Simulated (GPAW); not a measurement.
Records of electronic-structure calculations.

```
! title: Screening of a field by NbSi2As4 monolayer
! method: GPAW, PAW setups; slab in vacuum (and 2 further levels or steps)
! program: GPAW 26.7.0
! settings of one run: mode pw, cutoff 400 eV, PBE, k mesh (9, 9), fermi-dirac smearing, smearing width 0.05 eV, nbands 200, dipole on, probe 5.8 Å, vac 8 Å, collinear spin, starting moments 0 0 0 1 0 0 0 μB
! cost: 10 runs, 2.9 h in all on 1 thread of Arm Neoverse V1, shared host (the runs of this entry)
! notes: One magnetic start was tried; another order may lie lower. The layer’s cell and atoms come from the relaxation; spin-orbit coupling and temperature are left out.
! work function, upper and lower face: 5.005 and 4.996 eV
! dipole along the normal: -7.5e-4 e Å
! induced dipole per field: 0.789 e Å per V/Å
! out-of-plane polarisability per area, α/(ε0 A): 12.2 Å
CELL_PARAMETERS angstrom
3.68050 0.00000 0.00000
-1.84025 3.18740 0.00000
0.00000 0.00000 26.03390
ATOMIC_POSITIONS crystal
As 0.00000 0.00000 0.30729
Si 0.33333 0.66667 0.34953
As 0.33333 0.66667 0.44086
Nb 0.00000 0.00000 0.50000
As 0.33333 0.66667 0.55914
Si 0.33333 0.66667 0.65047
As 0.00000 0.00000 0.69271
```

[Logs are printed without paths, hosts, clocks, repeated set-up lines and the standing remarks that a program may print on its own settings, such as how far it seeks lower states.]

[Hosts, paths, dates, database ids (printed as entryN), source tags and the programs' standing remarks are cut or masked in the printed files.]
